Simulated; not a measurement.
# Scatterers in a linear Cu chain

Wanted: T(E), conductance and thermopower of the chain with each of a few defects.

Main program and level: unnamed code; DFT PBE, plane waves, PAW; relaxation of a chain's period, in the first sound run; inputs show where later runs differ.

## 1. Starting point

The cell holds 1 atom: 1 Cu. Cell: a = 7.500 Å, b = 7.500 Å, c = 2.455 Å, α = 90.0°, β = 90.0°, γ = 90.0°. Vacuum lies along a and b. The structure's axis is c.

## 2. Relaxing the period

Band widths follow the bond lengths, so the chain is relaxed first. The atoms and the third cell vector are free; the box across stays fixed as vacuum. Moments are seeded so that a magnetic state can form if it lies lower. A Fermi-Dirac smearing is set since the result may be a metal. The pressure printed is a third of the stress's trace over the whole box, vacuum included; only the stress along the axis is relaxed.

File input.yaml:

```yaml
crystal:
  lattice:
    - [7.5, 0.0, 0.0]
    - [0.0, 7.5, 0.0]
    - [0.0, 0.0, 2.4552]
  atoms:
    - { symbol: Cu, position: [0.5, 0.5, 0.0], spin: 0.5 }
magnetization:
  spin_polarized: true
kpoints:
  mp_grid: { grid: [1, 1, 33] }
scf:
  occupations: { method: fermi_dirac, width: 0.05 }
hamiltonian:
  xc: pbe
relax:
  cell: { fix: [a, b, alpha, beta, gamma] }
  max_steps: 60
```

The run is started by

```sh
> dft run input.yaml --threads 4 --pin off --max-ram 8192MiB --backend cpu --events-out ev --progress --plain --runs-dir out
```

Numbers of over 12 decimals in the logs are rounded to 6 here.

The log of the run:

```text
Engine: dft, aarch64-unknown-linux-gnu
Pseudopotentials: kind: paw
Pseudopotential: Cu, paw, valence charge 19, recommended cutoff 420 eV (normal), Cu.paw
Functional definition: PBE
  parameter kappa = 0.804
  parameter beta = 0.066725
  exchange = pbe_x(kappa = kappa, mu = beta*pi^2/3)
  correlation = pbe_c(beta = beta)
Crystal: 1 atoms, lattice volume = 138.105 Å³
Basis set: ecut = 420 eV, 2681 PW (Γ), exchange–correlation on 108×108×36 points (8 copies of the dense FFT grid, shifted against one another)
Bands: 14, of which v1, the nominal top of the filled ones, is band 10 counted from 1 (9 counted from 0)
Symmetry: 16 space group operations
Space group: P4/mmm (ITA 123), of the structure as read, at distance tolerance 5.2e-5 Å
Magnetic group: BNS 123.339 (UNI 999), of the structure as read, at distance tolerance 5.2e-5 Å
k-points: 17 of 33
Non-local potential: Cu, projectors of the file, l = 0: 3, l = 1: 2, l = 2: 3, l = 3: 1
PAW form: soft (Blöchl's): semilocal exchange-correlation on the pseudo side does not see the compensation charge
PAW one-centre angular grid: Cu, 590 points (default); XC on 64 Gauss nodes
Initial density: superposition of atomic densities (neutral atoms: chi_scale 0, normalization atom)
Starting moments: Σ|m| = 0.5 μB on 1 of 1 site
Initial wavefunctions: pseudopotential atomic-orbital guess
Functional: x = pbe(κ = 0.804, μ = 0.219515), c = pbe(β = 0.066725)
SCF iter   1: F=—  HF=-6623.284115 eV  |F-HF|=—  |Δ(HF+E_count)|=         —  Δρ=2.79e-2 (↑2.79e-2 ↓1.60e-2)  dr2=1.61e0  dr2_m=6.60e-2  M=0.288 μB ∫|m|=0.318 μB  β_m=0.30  ethr=3.10e-3  ⟨swp⟩=4.9  Hψ=2681  notcnv=0
preconditioner: auto → LDOS  [metal: Δε(μ)=0.035 eV  Ē_g=5.964 eV  σ=0.050 eV  W_gap=0.17  n_scr=20 (ndim 8)  ℏωp=10.5 eV  f_vac=0.741  D(μ)=2.49/eV (n_scr^D=12)]
spin=Collinear: LDOS preconditioning applied to the charge; magnetization (m = ρ↑ − ρ↓) channel mixes plain (no charge-response kernel on spin).
SCF iter   2: F=—  HF=-6623.107947 eV  |F-HF|=—  |Δ(HF+E_count)|=   1.76e-1  Δρ=1.58e-2 (↑1.58e-2 ↓7.00e-3)  dr2=1.21e-1  dr2_m=1.52e-1  M=0.153 μB ∫|m|=0.179 μB  β_m=0.30  ethr=3.10e-3  ⟨swp⟩=2.2  Hψ=1064  notcnv=0  defer=6
SCF iter   3: F=—  HF=-6623.110921 eV  |F-HF|=—  |Δ(HF+E_count)|=   2.97e-3  Δρ=1.20e-2 (↑1.20e-2 ↓5.46e-3)  dr2=6.50e-2  dr2_m=9.14e-2  M=0.143 μB ∫|m|=0.160 μB  β_m=0.30  ethr=6.35e-4  ⟨swp⟩=1.0  Hψ=470  notcnv=0  defer=6
SCF iter   4: F=—  HF=-6623.115984 eV  |F-HF|=—  |Δ(HF+E_count)|=   5.06e-3  Δρ=8.48e-3 (↑7.76e-3 ↓8.48e-3)  dr2=2.35e-3  dr2_m=8.29e-2  M=0.103 μB ∫|m|=0.112 μB  β_m=0.30  ethr=3.42e-4  ⟨swp⟩=2.0  Hψ=612  notcnv=0  defer=6
SCF iter   5: F=—  HF=-6623.129219 eV  |F-HF|=—  |Δ(HF+E_count)|=   1.32e-2  Δρ=6.92e-3 (↑6.05e-3 ↓6.92e-3)  dr2=7.07e-4  dr2_m=5.32e-2  M=0.085 μB ∫|m|=0.095 μB  β_m=0.30  ethr=1.24e-5  ⟨swp⟩=2.0  Hψ=804  notcnv=0  defer=6
SCF iter   6: F=—  HF=-6623.132489 eV  |F-HF|=—  |Δ(HF+E_count)|=   3.27e-3  Δρ=5.75e-3 (↑4.52e-3 ↓5.75e-3)  dr2=1.50e-3  dr2_m=3.33e-2  M=0.073 μB ∫|m|=0.082 μB  β_m=0.30  ethr=3.72e-6  ⟨swp⟩=2.4  Hψ=751  notcnv=0  defer=6
SCF iter   7: F=—  HF=-6623.134504 eV  |F-HF|=—  |Δ(HF+E_count)|=   2.01e-3  Δρ=4.21e-3 (↑4.21e-3 ↓2.30e-3)  dr2=3.55e-3  dr2_m=1.33e-2  M=0.084 μB ∫|m|=0.090 μB  β_m=0.30  ethr=3.72e-6  ⟨swp⟩=2.5  Hψ=872  notcnv=0  defer=6
SCF iter   8: F=—  HF=-6623.135038 eV  |F-HF|=—  |Δ(HF+E_count)|=   5.34e-4  Δρ=3.50e-3 (↑2.84e-3 ↓3.50e-3)  dr2=4.23e-4  dr2_m=1.27e-2  M=0.063 μB ∫|m|=0.071 μB  β_m=0.30  ethr=3.72e-6  ⟨swp⟩=2.0  Hψ=770  notcnv=0  defer=6
SCF iter   9: F=—  HF=-6623.135699 eV  |F-HF|=—  |Δ(HF+E_count)|=   6.61e-4  Δρ=2.70e-3 (↑2.25e-3 ↓2.70e-3)  dr2=1.95e-4  dr2_m=7.78e-3  M=0.058 μB ∫|m|=0.065 μB  β_m=0.30  ethr=2.23e-6  ⟨swp⟩=1.5  Hψ=593  notcnv=0  defer=6
Mixer restart at iter 9: flushing history
spin-set hold released at iteration 9 (site moments contracting): the magnetisation degrees of freedom join the quasi-Newton model from the next iteration; the mixer history was flushed
SCF iter  10: F=—  HF=-6623.136122 eV  |F-HF|=—  |Δ(HF+E_count)|=   4.23e-4  Δρ=2.16e-3 (↑1.82e-3 ↓2.16e-3)  dr2=1.30e-4  dr2_m=5.00e-3  M=0.053 μB ∫|m|=0.060 μB  β_m=0.53  ethr=1.03e-6  ⟨swp⟩=1.9  Hψ=649  notcnv=0  defer=6
SCF iter  11: F=—  HF=-6623.136974 eV  |F-HF|=—  |Δ(HF+E_count)|=   8.52e-4  Δρ=9.40e-4 (↑4.63e-4 ↓9.40e-4)  dr2=2.26e-4  dr2_m=6.21e-4  M=0.030 μB ∫|m|=0.034 μB  β_m=0.58  ethr=6.82e-7  ⟨swp⟩=2.1  Hψ=873  notcnv=0  defer=6
SCF iter  12: F=—  HF=-6623.137062 eV  |F-HF|=—  |Δ(HF+E_count)|=   8.74e-5  Δρ=3.59e-4 (↑3.59e-4 ↓2.49e-4)  dr2=1.13e-5  dr2_m=1.15e-4  M=0.021 μB ∫|m|=0.023 μB  β_m=0.76  ethr=6.82e-7  ⟨swp⟩=1.6  Hψ=593  notcnv=0  defer=6
SCF iter  13: F=—  HF=-6623.137137 eV  |F-HF|=—  |Δ(HF+E_count)|=   7.49e-5  Δρ=1.85e-4 (↑1.85e-4 ↓1.47e-4)  dr2=1.26e-6  dr2_m=3.48e-5  M=0.013 μB ∫|m|=0.014 μB  β_m=0.88  ethr=5.94e-8  ⟨swp⟩=2.0  Hψ=878  notcnv=0  defer=6
SCF iter  14: F=—  HF=-6623.137161 eV  |F-HF|=—  |Δ(HF+E_count)|=   2.39e-5  Δρ=1.69e-4 (↑1.69e-4 ↓8.82e-5)  dr2=5.78e-5  dr2_m=2.18e-6  M=0.004 μB ∫|m|=0.004 μB  β_m=0.88  ethr=6.65e-9  ⟨swp⟩=2.6  Hψ=990  notcnv=0  defer=6
SCF iter  15: F=—  HF=-6623.137155 eV  |F-HF|=—  |Δ(HF+E_count)|=   5.93e-6  Δρ=4.66e-5 (↑4.66e-5 ↓1.70e-5)  dr2=9.21e-7  dr2_m=1.27e-6  M=0.002 μB ∫|m|=0.002 μB  β_m=0.94  ethr=6.65e-9  ⟨swp⟩=2.0  Hψ=821  notcnv=0  defer=6
SCF iter  16: F=—  HF=-6623.137155 eV  |F-HF|=—  |Δ(HF+E_count)|=   6.28e-7  Δρ=1.03e-5 (↑1.03e-5 ↓3.99e-6)  dr2=4.06e-8  dr2_m=6.36e-8  M=0.000 μB ∫|m|=0.001 μB  β_m=0.92  ethr=5.26e-10  ⟨swp⟩=2.8  Hψ=1640  notcnv=0
SCF iter  17: F=—  HF=-6623.137155 eV  |F-HF|=—  |Δ(HF+E_count)|=   3.35e-8  Δρ=1.72e-6 (↑1.72e-6 ↓7.24e-7)  dr2=5.08e-9  dr2_m=3.95e-10  M=0.000 μB ∫|m|=0.000 μB  β_m=0.96  ethr=2.14e-10  ⟨swp⟩=3.1  Hψ=1274  notcnv=0
SCF iter  18: F=—  HF=-6623.137155 eV  |F-HF|=—  |Δ(HF+E_count)|=  3.87e-10  Δρ=3.68e-7 (↑8.40e-8 ↓3.68e-7)  dr2=1.61e-10  dr2_m=3.03e-11  M=-0.000 μB ∫|m|=0.000 μB  β_m=0.98  ethr=2.68e-11  ⟨swp⟩=2.5  Hψ=1000  notcnv=0
SCF iter  19: F=-6623.137155 eV  HF=-6623.137155 eV  |F-HF|=5.46e-12  |Δ(HF+E_count)|=  1.64e-11  Δρ=1.75e-8 (↑1.54e-8 ↓1.75e-8)  dr2=7.06e-13  dr2_m=8.46e-14  M=0.000 μB ∫|m|=0.000 μB  ethr=1.00e-12  ⟨swp⟩=2.0  Hψ=916  notcnv=0
[...]
SCF iter  11: F=-6623.189093 eV  HF=-6623.189093 eV  |F-HF|=5.46e-12  |Δ(HF+E_count)|=   5.13e-8  Δρ=1.82e-6 (↑1.82e-6 ↓1.63e-6)  dr2=3.17e-10  dr2_m=3.48e-9  M=0.000 μB ∫|m|=0.000 μB  β_m=0.85  ethr=1.75e-11  ⟨swp⟩=2.1  Hψ=1753  notcnv=0
iter 12 did not close the SCF: its close was put off for a magnetic moment that had not settled (scf_convergence_deferred on its scf_iter line)
SCF iter  12: F=-6623.189093 eV  HF=-6623.189093 eV  |F-HF|=9.09e-13  |Δ(HF+E_count)|=   6.10e-9  Δρ=2.72e-7 (↑2.72e-7 ↓2.20e-7)  dr2=1.03e-11  dr2_m=6.98e-11  M=0.000 μB ∫|m|=0.000 μB  β_m=0.93  ethr=1.67e-12  ⟨swp⟩=1.5  Hψ=1626  notcnv=0
SCF iter  13: F=-6623.189093 eV  HF=-6623.189093 eV  |F-HF|=3.64e-12  |Δ(HF+E_count)|=  1.27e-10  Δρ=2.43e-8 (↑2.43e-8 ↓1.96e-8)  dr2=1.85e-13  dr2_m=5.15e-13  M=0.000 μB ∫|m|=0.000 μB  ethr=1.00e-12  ⟨swp⟩=1.6  Hψ=1436  notcnv=0
the starting moments were not kept: the SCF closed with an absolute magnetisation of 5.6e-6 μB, where they sum to 0.5 μB in size (1 site). That is at most 0.1 of that sum. Measured as dr2_m measures the in/out step, that magnetisation stands 8.5e-11 eV from none, at or under the dr2_threshold of 1.0e-7 eV: it is no larger than a step whose dr2_m would equal this threshold.
SCF 3 converged in 13 iterations: F = -6623.189093 eV  dr2 = 1.85e-13
relax step   3: F+E_penalty+E_count = -6623.18909343 eV  Δ(F+E_penalty+E_count) = -2.382e-2 eV  max|allowed force component| = 0.000e0 eV/Å  Δτ_max = 0.0000 Å  P = +0.039 GPa  Ω = 128.430 Å³  energy of the carried Pulay correction = +8.655e-4 eV  fix = [a, b, alpha, beta, gamma]  reactions: a -0.105, b -0.105 GPa  (13 SCF iters, dr2 threshold 1.00e-7 eV, accepted)
[...]
relax step   4: F+E_penalty+E_count = -6623.19009285 eV  Δ(F+E_penalty+E_count) = -9.994e-4 eV  max|allowed force component| = 0.000e0 eV/Å  Δτ_max = 0.0000 Å  P = -0.069 GPa  Ω = 129.518 Å³  energy of the carried Pulay correction = +7.664e-4 eV  fix = [a, b, alpha, beta, gamma]  reactions: a -0.105, b -0.105 GPa  (11 SCF iters, dr2 threshold 1.00e-7 eV, accepted)
Basis set: ecut = 420 eV, 2527 PW (Γ), exchange–correlation on 108×108×32 points (8 copies of the dense FFT grid, shifted against one another)
Initial wavefunctions: pseudopotential atomic-orbital guess (no wavefunctions were taken with the density)
iter 1 solved again at ethr=1.88e-7 eV; its pass at ethr=3.10e-3 eV (dr2=3.57e-5 eV) is discarded
SCF iter   1: F=—  HF=-6623.189225 eV  |F-HF|=—  |Δ(HF+E_count)|=         —  Δρ=4.41e-5 (↑4.41e-5 ↓4.41e-5)  dr2=1.60e-6  dr2_m=1.23e-12  M=0.000 μB ∫|m|=0.000 μB  β_m=0.30  ethr=1.88e-7  ⟨swp⟩=3.1  Hψ=4012  notcnv=0
preconditioner: auto → Resta (q_TF=auto, 1.981 Å⁻¹)  ε∞=3.4  [insulator: Δε(μ)=0.126 eV  Ē_g=6.977 eV  σ=0.050 eV  W_gap=0.55  n_scr=20 (ndim 8)  ℏωp=10.8 eV  f_vac=0.754  D(μ)=1.69/eV (n_scr^D=8)  ε∞_Penn≈3.4  vacuum switching on, ρ_ref=3.5e-3 e/Å³]
spin=Collinear: Resta preconditioning applied to the charge; magnetization (m = ρ↑ − ρ↓) channel mixes plain (no charge-response kernel on spin).
SCF iter   2: F=—  HF=-6623.189230 eV  |F-HF|=—  |Δ(HF+E_count)|=   4.34e-6  Δρ=5.99e-5 (↑5.99e-5 ↓5.99e-5)  dr2=9.88e-6  dr2_m=1.09e-12  M=0.000 μB ∫|m|=0.000 μB  β_m=0.30  ethr=8.41e-9  ⟨swp⟩=2.0  Hψ=758  notcnv=0
SCF iter   3: F=—  HF=-6623.189230 eV  |F-HF|=—  |Δ(HF+E_count)|=   6.47e-7  Δρ=2.41e-5 (↑2.41e-5 ↓2.41e-5)  dr2=3.98e-7  dr2_m=1.18e-12  M=0.000 μB ∫|m|=0.000 μB  β_m=0.21  ethr=8.41e-9  ⟨swp⟩=2.0  Hψ=666  notcnv=0
SCF iter   4: F=—  HF=-6623.189231 eV  |F-HF|=—  |Δ(HF+E_count)|=   5.91e-7  Δρ=1.16e-5 (↑1.16e-5 ↓1.16e-5)  dr2=9.41e-8  dr2_m=1.05e-12  M=0.000 μB ∫|m|=0.000 μB  β_m=0.68  ethr=2.10e-9  ⟨swp⟩=2.6  Hψ=764  notcnv=0
SCF iter   5: F=—  HF=-6623.189231 eV  |F-HF|=—  |Δ(HF+E_count)|=   2.32e-7  Δρ=3.54e-6 (↑3.49e-6 ↓3.54e-6)  dr2=3.52e-8  dr2_m=1.02e-12  M=0.000 μB ∫|m|=0.000 μB  β_m=0.84  ethr=4.95e-10  ⟨swp⟩=2.2  Hψ=776  notcnv=0
SCF iter   6: F=—  HF=-6623.189231 eV  |F-HF|=—  |Δ(HF+E_count)|=   4.66e-9  Δρ=3.69e-7 (↑3.69e-7 ↓3.25e-7)  dr2=3.01e-10  dr2_m=8.10e-13  M=0.000 μB ∫|m|=0.000 μB  β_m=0.86  ethr=1.85e-10  ⟨swp⟩=2.5  Hψ=672  notcnv=0
SCF iter   7: F=—  HF=-6623.189231 eV  |F-HF|=—  |Δ(HF+E_count)|=   6.44e-8  Δρ=1.11e-7 (↑1.11e-7 ↓6.63e-8)  dr2=2.12e-11  dr2_m=6.98e-13  M=0.000 μB ∫|m|=0.000 μB  β_m=0.93  ethr=1.59e-12  ⟨swp⟩=2.0  Hψ=578  notcnv=0
SCF iter   8: F=-6623.189231 eV  HF=-6623.189231 eV  |F-HF|=3.64e-12  |Δ(HF+E_count)|=  9.09e-13  Δρ=3.19e-8 (↑1.23e-8 ↓3.19e-8)  dr2=4.05e-13  dr2_m=5.69e-13  M=0.000 μB ∫|m|=0.000 μB  ethr=1.00e-12  ⟨swp⟩=4.2  Hψ=1562  notcnv=0
the starting moments were not kept: the SCF closed with an absolute magnetisation of 4.5e-6 μB, where they sum to 0.5 μB in size (1 site). That is at most 0.1 of that sum.
SCF 5 converged in 8 iterations: F = -6623.189231 eV  dr2 = 4.05e-13
relax step   5: F+E_penalty+E_count = -6623.18923095 eV  Δ(F+E_penalty+E_count) = +8.619e-4 eV  max|allowed force component| = 0.000e0 eV/Å  Δτ_max = 0.0000 Å  P = -0.068 GPa  Ω = 129.518 Å³  fix = [a, b, alpha, beta, gamma]  reactions: a -0.103, b -0.103 GPa  stress off target by 1.80e-3 GPa on what of the cell is left free  SCF on the basis re-selected at this cell (its energy is not comparable with the rows above)  (8 SCF iters)
basis re-selected at this cell: Δ(F+E_penalty+E_count) = +8.619e-4 eV, ΔP = +0.001 GPa vs the last step (what re-selecting the basis moved, of the pressure what is left beyond the Pulay correction that the steps carried, after the strain that the cell walked since its last selection, with what the two solves' SCF thresholds leave and, on support functions, any second-order correction that the steps lacked; it is no measure of the basis error at this ecutwfc). The dense FFT grid was sized anew with the basis: this SCF ran on 54×54×16 points, the steps before it on 54×54×18, so part of this shift can come from that change (see relax.cell in the input reference). [rest of the remark cut]
SCF converged after 8 iterations
Magnetization: 0.0000 μB (9.5000 up, 9.5000 down)
Absolute magnetization: 0.0000 μB (∫|ρ↑−ρ↓|, with the PAW one-centre terms)
Spin contamination: 0.0000 ħ² per cell (⟨S²⟩ above its minimum at these occupations)
Per-site moments (μB) at R_I (Å): [(4.34044744336076e-6, 0.949796)]
Free energy (F): -6623.189231 eV
Harris-Foulkes:  -6623.189231 eV  (|F-HF|=3.64e-12)
Internal energy: -6623.174090 eV  (E = F + TS)
E sigma→0 (E₀):  -6623.181661 eV
Entropy (-TS):   -0.015141 eV (-15.141 meV/atom)
Fermi energy:    -3.260736 eV
--- Per-component energies (eV) ---
  E_band       = -701.859520
  E_kinetic    = 300.085051
  E_local      = -9200.138428  (includes V_loc(G=0)·N_el)
  E_nonlocal   = 401.133049
  E_hartree    = 4189.371772
  E_xc         = -85.896942
  E_vxc        = -110.450813  (∫ρ·V_xc dr)
  E_paw        = -1673.318171  (= ΣΔE_a)
  E_vpaw       = -471.232125  (= ΣTr[D̂ρ^β])
  E_aug_tail   = 0.000271  (compensation charges beyond the density's cutoff)
  E_ewald      = -554.410693
  E_smearing   = -0.015141  (= −TS)
  E_closure    = -0.000000  (closes the sum)
  Σ components = -6623.189231   (vs F -6623.189231, Δ=0.00e0)
--- Forces (eV/Å), atoms counted from 1 ---
  atom   1  Cu     0.00000000     0.00000000     0.00000000
  max |Σ_I F_I| component: 2.27e-28 eV/Å
--- Stress (GPa, compression-positive) ---
       -0.103188       0.000000       0.000000
        0.000000      -0.103188       0.000000
        0.000000       0.000000       0.001800
  P = ⅓ Tr σ = -0.0682 GPa (-0.682 kbar)
--- Relaxed structure (4 steps of the walk, 4 accepted, 1 SCFs on fresh bases) ---
  F+E_penalty+E_count = -6623.18923095 eV   max|allowed force component| = 0.000e0 eV/Å   (the final SCF, on the basis selected at the relaxed cell)
  cell:  # Å, volume = 129.5176 Å³
    - [7.5, 0.0, 0.0]
    - [0.0, 7.5, 0.0]
    - [0.0, 0.0, 2.302535]
  atoms:
    - { symbol: Cu, position: [0.5, 0.5, 0.0] }
```

The job ended after 8.9 s (4 threads of Arm Neoverse V1, shared host; peak memory 0.38 GiB).

Step by step:

```csv
step,energy less that of the first step (eV),largest force component (eV/Å),pressure (GPa),volume (Å³)
1,0.0000,0.0000,-0.65,138.10
2,-0.0281,0.0000,-0.50,135.16
3,-0.0519,0.0000,0.04,128.43
4,-0.0529,0.0000,-0.07,129.52
5*,-0.0521,0.0000,-0.07,129.52
```

Relaxation steps marked * repeat the geometry before them on a plane-wave basis chosen anew for their cell, so energy and pressure can jump there.

```csv
cell as run,before,after,change
c (Å),2.455,2.303,-6.2 %
```

The relaxed structure:

```xyz
1
Lattice="7.5000 0.0000 0.0000 0.0000 7.5000 0.0000 0.0000 0.0000 2.3025" Properties=species:S:1:pos:R:3
Cu    3.7500    3.7500    0.0000
```

This step gave:

```
energy at zero smearing    : -6623.1817 eV
cell length along the wire : 2.303 Å
```

The cell's length comes to 2.303 Å with no moment.

(Part 1 of 5 ends here.)

[Logs are printed without paths, hosts, clocks, repeated set-up lines and the standing remarks that a program may print on its own settings, such as how far it seeks lower states.]

[Hosts, paths, dates, database ids (printed as entryN), source tags and the programs' standing remarks are cut or masked in the printed files.]
